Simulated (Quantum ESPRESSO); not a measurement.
**Strain and the band edges of CsH (invented, started as wurtzite)**

What does a small strain do to the gap and valleys of CsH (invented, started as wurtzite)? The cell was relaxed beforehand at this level; its volume lies 6.8 % over that of the starting entry.

Program: Quantum ESPRESSO 7.5. Level of theory: DFT PBE, scalar-relativistic, plane waves, GBRV ultrasoft pseudopotentials. Results are calculated unless marked as measured.

**1. The starting structure**

It takes space group P6_3/mmc (No. 194, hexagonal). The conventional cell has a = 5.341 Å, b = 5.341 Å, c = 6.399 Å, α = 90.00°, β = 90.00°, γ = 120.00°. Nearest to Cs lie 5 H at 3.08 to 3.20 Å. H has 5 Cs at 3.08 to 3.20 Å nearest. Farther neighbours are not listed.

As a file:

```cif
data_structure
_symmetry_space_group_name_H-M 'P 1'
_symmetry_Int_Tables_number 1
_cell_length_a 5.3413
_cell_length_b 5.3413
_cell_length_c 6.3989
_cell_angle_alpha 90.000
_cell_angle_beta 90.000
_cell_angle_gamma 120.000
_cell_volume 158.10
loop_
_atom_site_label
_atom_site_type_symbol
_atom_site_fract_x
_atom_site_fract_y
_atom_site_fract_z
_atom_site_occupancy
Cs1 Cs 0.33333 0.66667 0.93750 1
Cs2 Cs 0.66667 0.33333 0.43750 1
H3 H 0.33333 0.66667 0.43750 1
H4 H 0.66667 0.33333 0.93750 1
```

**2. Ground state**

The self-consistent density of the unstrained cell, on which its band runs build.

File scf.in:

```
 &control
    calculation='scf',
    prefix='x',
    outdir='./tmp',
    pseudo_dir='./pseudo',
    tprnfor=.true.,
    tstress=.true.,
 /
 &system
    ibrav=0,
    nat=4,
    ntyp=2,
    ecutwfc=40.0,
    ecutrho=240.0,
    occupations='fixed',
    nbnd=12,
 /
 &electrons
    conv_thr=1.0d-12,
    mixing_beta=0.7,
    electron_maxstep=100,
 /
ATOMIC_SPECIES
 Cs    132.9055  Cs.upf
 H       1.0080  H.upf
CELL_PARAMETERS angstrom
     5.341275306    0.000000000    0.000000000
    -2.670637653    4.625680104    0.000000000
     0.000000000    0.000000000    6.398868946
ATOMIC_POSITIONS crystal
 Cs     0.333333333   0.666666667  -0.062500000
 Cs     0.666666667   0.333333333   0.437500000
 H      0.333333333   0.666666667   0.437500000
 H      0.666666667   0.333333333   0.937500000
K_POINTS automatic
 6 6 4 0 0 0
```

Started as:

```sh
OMP_NUM_THREADS=1 mpirun -n 4 pw.x -nk 4 -in scf.in > scf.out
```

The program printed:

```text
Program PWSCF v.7.5

     This program is part of the open-source Quantum ESPRESSO suite
     for quantum simulation of materials; please cite
         "P. Giannozzi et al., J. Phys.:Condens. Matter 21 395502 (2009);
         "P. Giannozzi et al., J. Phys.:Condens. Matter 29 465901 (2017);
         "P. Giannozzi et al., J. Chem. Phys. 152 154105 (2020);
     in publications or presentations arising from this work. More details at

     Message from routine setup:
[...]
Total force =     0.000001     Total SCF correction =     0.000000

     Computing stress (Cartesian axis) and pressure

          total   stress  (Ry/bohr**3)                   (kbar)     P=        0.04
   0.00000038  -0.00000000   0.00000000            0.06       -0.00        0.00
   0.00000000   0.00000038  -0.00000000            0.00        0.06       -0.00
   0.00000000  -0.00000000  -0.00000004            0.00       -0.00       -0.01

     Writing all to output data dir ./tmp/x.save/ :
     XML data file, charge density, pseudopotentials, collected wavefunctions

   JOB DONE.
[key lines of the parts left out:]
!    total energy              =    -128.50481063 Ry
convergence has been achieved in  10 iterations
```

Run time: 18 s. Hardware: 4 MPI ranks of Arm Neoverse N1, shared host; peak memory 0.13 GiB; 71 s of CPU time.

This step gave:

* free energy: -1748.3970 eV
* energy per atom: -437.0993 eV
* volume per atom: 39.52 Å³
* pressure: 0.003667 GPa
* gap on the ground-state mesh: 2.972 eV

At this level the gap is 2.97 eV on the k-mesh of the self-consistent run, which can miss the band edges.

**3. Curvature at the band edges**

The curvature is taken from levels at small steps around each extremum, in 13 directions and at two step lengths.

File bands.in:

```
 &control
  verbosity = 'high'
    calculation='bands',
    prefix='x',
    outdir='./tmp',
    pseudo_dir='./pseudo',
 /
 &system
  nbnd = 20
    ibrav=0,
    nat=4,
    ntyp=2,
    ecutwfc=40.0,
    ecutrho=240.0,
    occupations='fixed',
 /
 &electrons
  diago_full_acc = .true.
  diago_thr_init = 1.0d-9
    conv_thr=1.0d-12,
    mixing_beta=0.7,
    electron_maxstep=100,
 /
ATOMIC_SPECIES
 Cs    132.9055  Cs.upf
 H       1.0080  H.upf
CELL_PARAMETERS angstrom
     5.341275306    0.000000000    0.000000000
    -2.670637653    4.625680104    0.000000000
     0.000000000    0.000000000    6.398868946
ATOMIC_POSITIONS crystal
 Cs     0.333333333   0.666666667  -0.062500000
 Cs     0.666666667   0.333333333   0.437500000
 H      0.333333333   0.666666667   0.437500000
 H      0.666666667   0.333333333   0.937500000
K_POINTS crystal
 106
   0.000000000  0.363355744  0.373527793 1
   0.034003615  0.346353936  0.373527793 1
   0.000000000  0.392803738  0.373527793 1
   0.000000000  0.363355744  0.414264258 1
   0.024044187  0.372156527  0.373527793 1
   0.024044187  0.330510774  0.373527793 1
   0.024044187  0.351333650  0.402332823 1
   0.024044187  0.351333650  0.344722762 1
      [... 98 more points cut here ...]
```

Started as:

```sh
OMP_NUM_THREADS=1 mpirun -n 4 pw.x -nk 4 -in bands.in > bands.out
```

The program printed:

```text
[banner, memory and clock lines left out]
Program PWSCF v.7.5

     Atomic positions and unit cell read from directory:
     ./tmp/x.save/

     Message from routine setup:
     using ibrav=0 with symmetry is DISCOURAGED, use correct ibrav instead

     G-vector sticks info

     bravais-lattice index     =            0
     lattice parameter (alat)  =      10.0935  a.u.
     unit-cell volume          =    1066.8918 (a.u.)^3
     number of atoms/cell      =            4
     number of atomic types    =            2
     number of electrons       =        20.00
[...]
8.5805   8.6377   9.0859   9.3999

          k = 0.0000 0.4536 0.3118 (  4570 PWs)   bands (ev):

[...]
8.6414   8.6545   9.0160   9.3606

          k = 0.0000 0.4196 0.3458 (  4565 PWs)   bands (ev):

[...]
8.7247   8.7303   9.0964   9.3194

     [... levels at further points cut ...]
          k = 0.3726 0.5381-0.4566 (  4559 PWs)   bands (ev):

   -19.2364 -19.2351  -6.4222  -6.4159  -6.1516  -6.0983  -5.8394  -5.8316
     1.9223   1.9291   5.3667   5.4173   5.7960   5.8148   7.7362   7.8401
     8.1119   8.1638   9.6641   9.6902

     XML data file, pseudopotentials, collected wavefunctions
```

Wall time 83 s (4 MPI ranks); peak memory 0.1 GiB; 5.5 min of CPU time.

Numbers from this step:

```
gap                             : 2.953 eV
least direct gap at the extrema : 3.134 eV
```

Principal masses from central differences at 0.008 and 0.03 1/Å; none where several bands meet, where no mass tensor could be fitted or where the gap at the point is too small for a parabola; 0.04 and 0.08 1/Å away from Γ, extrapolated to zero step, since the plane-wave count jumps with k. Band extrema:

| band | point | k1 | k2 | k3 | valleys in the zone | degeneracy | E - E_VBM (eV) | direct gap there (eV) | m1 (m_e) | m2 (m_e) | m3 (m_e) | DOS mass of one valley (m_e) | conductivity mass (m_e) | non-parabolicity (1/eV) |
| --- | --- | --- | --- | --- | --- | --- | --- | --- | --- | --- | --- | --- | --- | --- |
| conduction | (0,0.36,0.37) | 0 | 0.3634 | 0.3735 | 12 | 1 | 2.953 | 3.134 | 1.13 | 2.07 | 2.11 | 1.71 | 1.63 | - |
| valence | H | 0.3333 | 0.3333 | -0.5 | 2 | 2 | 0 | 3.612 | - | - | - | - | - | - |

The refined gap is 2.953 eV, 20 meV under the value on the ground-state mesh, which misses an extremum. Spin–orbit coupling is left out, and with these heavy atoms it can move the edges and change the masses.

**4. Ground state of the strained cell: uniform, +1 %**

Uniform scaling of the cell gives the volume potentials and the stiffness against it.

The cell differs from the one that the last finished run ended in (a 5.341 → 5.395 Å, b 5.341 → 5.395 Å, c 6.399 → 6.463 Å).

Edit scf.in of step 2 so:

```diff
@@ -18,3 +18,3 @@
  &electrons
-    conv_thr=1.0d-12,
+    conv_thr=1.0d-10,
     mixing_beta=0.7,
@@ -26,5 +26,5 @@
 CELL_PARAMETERS angstrom
-     5.341275306    0.000000000    0.000000000
-    -2.670637653    4.625680104    0.000000000
-     0.000000000    0.000000000    6.398868946
+     5.394688059    0.000000000    0.000000000
+    -2.697344030    4.671936905    0.000000000
+     0.000000000    0.000000000    6.462857635
 ATOMIC_POSITIONS crystal
```

Started as:

```sh
OMP_NUM_THREADS=1 mpirun -n 4 pw.x -nk 4 -in scf.in > scf.out
```

The program printed:

```text
[banner, memory and clock lines left out]
Program PWSCF v.7.5

     Message from routine setup:
     using ibrav=0 with symmetry is DISCOURAGED, use correct ibrav instead

     G-vector sticks info

     bravais-lattice index     =            0
     lattice parameter (alat)  =      10.1945  a.u.
     unit-cell volume          =    1099.2197 (a.u.)^3
     number of atoms/cell      =            4
     number of atomic types    =            2
     number of electrons       =        20.00
[...]
Total force =     0.000000     Total SCF correction =     0.000000
     SCF correction compared to forces is large: reduce conv_thr to get better values

     Computing stress (Cartesian axis) and pressure

          total   stress  (Ry/bohr**3)                   (kbar)     P=       -2.02
  -0.00001298  -0.00000000  -0.00000000           -1.91       -0.00       -0.00
  -0.00000000  -0.00001298   0.00000000           -0.00       -1.91        0.00
   0.00000000   0.00000000  -0.00001526            0.00        0.00       -2.25

     XML data file, charge density, pseudopotentials, collected wavefunctions
[key lines of the parts left out:]
!    total energy              =    -128.50459403 Ry
convergence has been achieved in  10 iterations
```

Run time: 19 s. Hardware: 4 MPI ranks; peak memory 0.14 GiB.

The run ends at a pressure of -0.20 GPa.

**5. Strained cell: uniform, +1 %**

The levels at the band extrema in this cell.

File bands.in:

```
 &control
  verbosity = 'high'
    calculation='bands',
    prefix='x',
    outdir='./tmp',
    pseudo_dir='./pseudo',
 /
 &system
  nbnd = 18
    ibrav=0,
    nat=4,
    ntyp=2,
    ecutwfc=40.0,
    ecutrho=240.0,
    occupations='fixed',
 /
 &electrons
  diago_full_acc = .true.
  diago_thr_init = 1.0d-9
    conv_thr=1.0d-10,
    mixing_beta=0.7,
    electron_maxstep=100,
 /
ATOMIC_SPECIES
 Cs    132.9055  Cs.upf
 H       1.0080  H.upf
CELL_PARAMETERS angstrom
     5.394688059    0.000000000    0.000000000
    -2.697344030    4.671936905    0.000000000
     0.000000000    0.000000000    6.462857635
ATOMIC_POSITIONS crystal
 Cs     0.333333333   0.666666667  -0.062500000
 Cs     0.666666667   0.333333333   0.437500000
 H      0.333333333   0.666666667   0.437500000
 H      0.666666667   0.333333333   0.937500000
K_POINTS crystal
 7
  -0.363355744  0.363355744 -0.373527793 1
  -0.363355744  0.363355744  0.373527793 1
   0.000000000 -0.363355744 -0.373527793 1
   0.000000000 -0.363355744  0.373527793 1
  -0.363355744  0.000000000 -0.373527793 1
  -0.363355744  0.000000000  0.373527793 1
   0.333333333  0.333333333  0.500000000 1
```

Started as:

```sh
OMP_NUM_THREADS=1 mpirun -n 4 pw.x -nk 4 -in bands.in > bands.out
```

The program printed:

```text
[banner, memory and clock lines left out]
Program PWSCF v.7.5

     Atomic positions and unit cell read from directory:
     ./tmp/x.save/

     Message from routine setup:
     using ibrav=0 with symmetry is DISCOURAGED, use correct ibrav instead

     G-vector sticks info

     bravais-lattice index     =            0
     lattice parameter (alat)  =      10.1945  a.u.
     unit-cell volume          =    1099.2197 (a.u.)^3
     number of atoms/cell      =            4
     number of atomic types    =            2
     number of electrons       =        20.00
[...]
-19.4484 -19.4326  -6.5816  -6.5063  -6.3105  -6.2077  -6.1563  -6.0622
[...]
8.3445   8.3505

          k = 0.0000-0.4196-0.3118 (  4702 PWs)   bands (ev):

[...]
8.3445   8.3505

          k = 0.0000-0.4196 0.3118 (  4702 PWs)   bands (ev):

[...]
8.3445   8.3505

     [... levels at further points cut ...]
          k = 0.3333 0.5774 0.4174 (  4680 PWs)   bands (ev):

   -19.4388 -19.4388  -6.5903  -6.5903  -6.3215  -6.3215  -6.0486  -6.0486
     1.7633   1.7633   5.3692   5.3692   5.4026   5.4026   7.7224   7.7224
     7.7260   7.7260

     XML data file, pseudopotentials, collected wavefunctions
```

It took 6.2 s on 4 MPI ranks; peak memory 0.14 GiB.

From the highest filled level of the list; bands 1 to 10 are filled. Levels at the listed points:

| k1 | k2 | k3 | band 8 (eV) | band 9 (eV) | band 10 (eV) | band 11 (eV) | band 12 (eV) | band 13 (eV) |
| --- | --- | --- | --- | --- | --- | --- | --- | --- |
| -0.3634 | 0.3634 | -0.3735 | -7.825 | -0.2694 | -0.1673 | 2.957 | 3.195 | 4.853 |
| -0.3634 | 0.3634 | 0.3735 | -7.825 | -0.2694 | -0.1673 | 2.957 | 3.195 | 4.853 |
| 0 | -0.3634 | -0.3735 | -7.825 | -0.2694 | -0.1673 | 2.957 | 3.195 | 4.853 |
| 0 | -0.3634 | 0.3735 | -7.825 | -0.2694 | -0.1673 | 2.957 | 3.195 | 4.853 |
| -0.3634 | 0 | -0.3735 | -7.825 | -0.2694 | -0.1673 | 2.957 | 3.195 | 4.853 |
| -0.3634 | 0 | 0.3735 | -7.825 | -0.2694 | -0.1673 | 2.957 | 3.195 | 4.853 |
| 0.3333 | 0.3333 | 0.5 | -7.812 | 0 | 0 | 3.606 | 3.606 | 3.639 |

**6. Ground state of the strained cell: uniform, -1 %**

The same strain reversed: the difference of the two runs gives the linear term.

The cell differs from the one that the last finished run ended in (a 5.395 → 5.288 Å, b 5.395 → 5.288 Å, c 6.463 → 6.335 Å).

Edit scf.in of step 4 so:

```diff
@@ -26,5 +26,5 @@
 CELL_PARAMETERS angstrom
-     5.394688059    0.000000000    0.000000000
-    -2.697344030    4.671936905    0.000000000
-     0.000000000    0.000000000    6.462857635
+     5.287862553    0.000000000    0.000000000
+    -2.643931277    4.579423303    0.000000000
+     0.000000000    0.000000000    6.334880257
 ATOMIC_POSITIONS crystal
```

Started as:

```sh
OMP_NUM_THREADS=1 mpirun -n 4 pw.x -nk 4 -in scf.in > scf.out
```

The program printed:

```text
[banner, memory and clock lines left out]
Program PWSCF v.7.5

     Message from routine setup:
     using ibrav=0 with symmetry is DISCOURAGED, use correct ibrav instead

     G-vector sticks info

     bravais-lattice index     =            0
     lattice parameter (alat)  =       9.9926  a.u.
     unit-cell volume          =    1035.2040 (a.u.)^3
     number of atoms/cell      =            4
     number of atomic types    =            2
     number of electrons       =        20.00
[...]
Total force =     0.000000     Total SCF correction =     0.000001
     SCF correction compared to forces is large: reduce conv_thr to get better values

     Computing stress (Cartesian axis) and pressure

          total   stress  (Ry/bohr**3)                   (kbar)     P=        2.35
   0.00001539   0.00000000   0.00000000            2.26        0.00        0.00
   0.00000000   0.00001539   0.00000000            0.00        2.26        0.00
   0.00000000   0.00000000   0.00001719            0.00        0.00        2.53

     XML data file, charge density, pseudopotentials, collected wavefunctions
[key lines of the parts left out:]
!    total energy              =    -128.50455284 Ry
convergence has been achieved in   9 iterations
```

Elapsed: 17 s, on 4 MPI ranks; peak memory 0.14 GiB.

The run ends at a pressure of 0.23 GPa.

**7. Strained cell: uniform, -1 %**

Edit bands.in of step 5 so:

```diff
@@ -27,5 +27,5 @@
 CELL_PARAMETERS angstrom
-     5.394688059    0.000000000    0.000000000
-    -2.697344030    4.671936905    0.000000000
-     0.000000000    0.000000000    6.462857635
+     5.287862553    0.000000000    0.000000000
+    -2.643931277    4.579423303    0.000000000
+     0.000000000    0.000000000    6.334880257
 ATOMIC_POSITIONS crystal
```

Started as:

```sh
OMP_NUM_THREADS=1 mpirun -n 4 pw.x -nk 4 -in bands.in > bands.out
```

The program printed:

```text
[banner, memory and clock lines left out]
Program PWSCF v.7.5

     Atomic positions and unit cell read from directory:
     ./tmp/x.save/

     Message from routine setup:
     using ibrav=0 with symmetry is DISCOURAGED, use correct ibrav instead

     G-vector sticks info

     bravais-lattice index     =            0
     lattice parameter (alat)  =       9.9926  a.u.
     unit-cell volume          =    1035.2040 (a.u.)^3
     number of atoms/cell      =            4
     number of atomic types    =            2
     number of electrons       =        20.00
[...]
-19.0387 -19.0186  -6.2407  -6.1528  -5.9136  -5.7920  -5.7338  -5.6217
[...]
8.8321   8.8775

          k = 0.0000-0.4196-0.3118 (  4424 PWs)   bands (ev):

[...]
8.8321   8.8775

          k = 0.0000-0.4196 0.3118 (  4424 PWs)   bands (ev):

[...]
8.8321   8.8775

     [... levels at further points cut ...]
          k = 0.3333 0.5774 0.4174 (  4458 PWs)   bands (ev):

   -19.0263 -19.0263  -6.2514  -6.2514  -5.9300  -5.9300  -5.6048  -5.6048
     2.1302   2.1302   5.7465   5.7465   5.8035   5.8035   8.1658   8.1658
     8.1711   8.1711

     XML data file, pseudopotentials, collected wavefunctions
```

Wall time 5.6 s (4 MPI ranks); peak memory 0.14 GiB; 22 s of CPU time.

From the highest filled level of the list; bands 1 to 10 are filled. Levels at the listed points:

| k1 | k2 | k3 | band 8 (eV) | band 9 (eV) | band 10 (eV) | band 11 (eV) | band 12 (eV) | band 13 (eV) |
| --- | --- | --- | --- | --- | --- | --- | --- | --- |
| -0.3634 | 0.3634 | -0.3735 | -7.752 | -0.2861 | -0.1979 | 2.946 | 3.194 | 4.883 |
| -0.3634 | 0.3634 | 0.3735 | -7.752 | -0.2861 | -0.1979 | 2.946 | 3.194 | 4.883 |
| 0 | -0.3634 | -0.3735 | -7.752 | -0.2861 | -0.1979 | 2.946 | 3.194 | 4.883 |
| 0 | -0.3634 | 0.3735 | -7.752 | -0.2861 | -0.1979 | 2.946 | 3.194 | 4.883 |
| -0.3634 | 0 | -0.3735 | -7.752 | -0.2861 | -0.1979 | 2.946 | 3.194 | 4.883 |
| -0.3634 | 0 | 0.3735 | -7.752 | -0.2861 | -0.1979 | 2.946 | 3.194 | 4.883 |
| 0.3333 | 0.3333 | 0.5 | -7.735 | 0 | 0 | 3.616 | 3.616 | 3.673 |

**8. Ground state of the strained cell: along x, +1 %**

A stretch along x gives the potentials and stresses for that axis.

The cell differs from the one that the last finished run ended in (a 5.288 → 5.395 Å, b 5.288 → 5.355 Å, c 6.335 → 6.399 Å, γ 120.0 → 120.2°).

File relax.in:

```
 &control
    calculation='relax',
    prefix='x',
    outdir='./tmp',
    pseudo_dir='./pseudo',
    tprnfor=.true.,
    tstress=.true.,
    forc_conv_thr=1.5d-04,
    etot_conv_thr=1.0d-06,
    nstep=40,
 /
 &system
    ibrav=0,
    nat=4,
    ntyp=2,
    ecutwfc=40.0,
    ecutrho=240.0,
    occupations='fixed',
    nbnd=12,
 /
 &electrons
    conv_thr=1.0d-10,
    mixing_beta=0.7,
    electron_maxstep=100,
 /
 &ions
 /
ATOMIC_SPECIES
 Cs    132.9055  Cs.upf
 H       1.0080  H.upf
CELL_PARAMETERS angstrom
     5.394688059    0.000000000    0.000000000
    -2.697344030    4.625680104    0.000000000
     0.000000000    0.000000000    6.398868946
ATOMIC_POSITIONS crystal
 Cs     0.333333333   0.666666667  -0.062500000
 Cs     0.666666667   0.333333333   0.437500000
 H      0.333333333   0.666666667   0.437500000
 H      0.666666667   0.333333333   0.937500000
K_POINTS automatic
 6 6 4 0 0 0
```

Started as:

```sh
OMP_NUM_THREADS=1 mpirun -n 4 pw.x -nk 4 -in relax.in > relax.out
```

The program printed:

```text
[banner, memory and clock lines left out]
Program PWSCF v.7.5

     Message from routine setup:
     using ibrav=0 with symmetry is DISCOURAGED, use correct ibrav instead

     G-vector sticks info

     bravais-lattice index     =            0
     lattice parameter (alat)  =      10.1945  a.u.
     unit-cell volume          =    1077.5607 (a.u.)^3
     number of atoms/cell      =            4
     number of atomic types    =            2
     number of electrons       =        20.00
[...]
bfgs converged in   9 scf cycles and   8 bfgs steps
     (criteria: energy <  1.0E-06 Ry, force <  1.5E-04 Ry/Bohr)

     End of BFGS Geometry Optimization

     Final energy             =    -128.5047800407 Ry

     File ./tmp/x.bfgs deleted, as requested
Begin final coordinates

ATOMIC_POSITIONS (crystal)
[...]
H                0.3327771758        0.6655543526        0.4374989725
H                0.6672228242        0.3344456474        0.9374989725
End final coordinates

     XML data file, charge density, pseudopotentials, collected wavefunctions
[key lines of the parts left out:]
!    total energy              =    -128.50478004 Ry
convergence has been achieved in   6 iterations
```

Run time: 2.7 min. Hardware: 4 MPI ranks; peak memory 0.14 GiB.

Step by step:

| step | energy less that of the first step (eV) | largest force (eV/Å) |
| --- | --- | --- |
| 1 | 0.0000 | 0.0110 |
| 2 | 0.0000 | 0.0108 |
| 3 | 0.0000 | 0.0103 |
| 4 | 0.0000 | 0.0098 |
| 5 | 0.0000 | 0.0090 |
| 6 | -0.0001 | 0.0077 |
| 7 | -0.0001 | 0.0059 |
| 8 | -0.0001 | 0.0031 |
| 9 | -0.0001 | 0.0003 |

The relaxed structure:

```cif
data_structure
_symmetry_space_group_name_H-M 'P 1'
_symmetry_Int_Tables_number 1
_cell_length_a 5.3947
_cell_length_b 5.3547
_cell_length_c 6.3989
_cell_angle_alpha 90.000
_cell_angle_beta 90.000
_cell_angle_gamma 120.247
_cell_volume 159.68
loop_
_atom_site_label
_atom_site_type_symbol
_atom_site_fract_x
_atom_site_fract_y
_atom_site_fract_z
_atom_site_occupancy
Cs1 Cs 0.33253 0.66506 0.93750 1
Cs2 Cs 0.66747 0.33494 0.43750 1
H3 H 0.33278 0.66555 0.43750 1
H4 H 0.66722 0.33445 0.93750 1
```

First to last step the energy falls by 0.000 eV; the largest move, 0.007 Å, is that of Cs1 and 1 other atom alike.

(Continued in part 2 of 3.)

[Launcher and loader lines and one remark on files are left out of these logs.]

[Logs are printed without paths, hosts, clocks, repeated set-up lines and the standing remarks that a program may print on its own settings, such as how far it seeks lower states.]

[Hosts, paths, dates, database ids (printed as entryN), source tags and the programs' standing remarks are cut or masked in the printed files.]
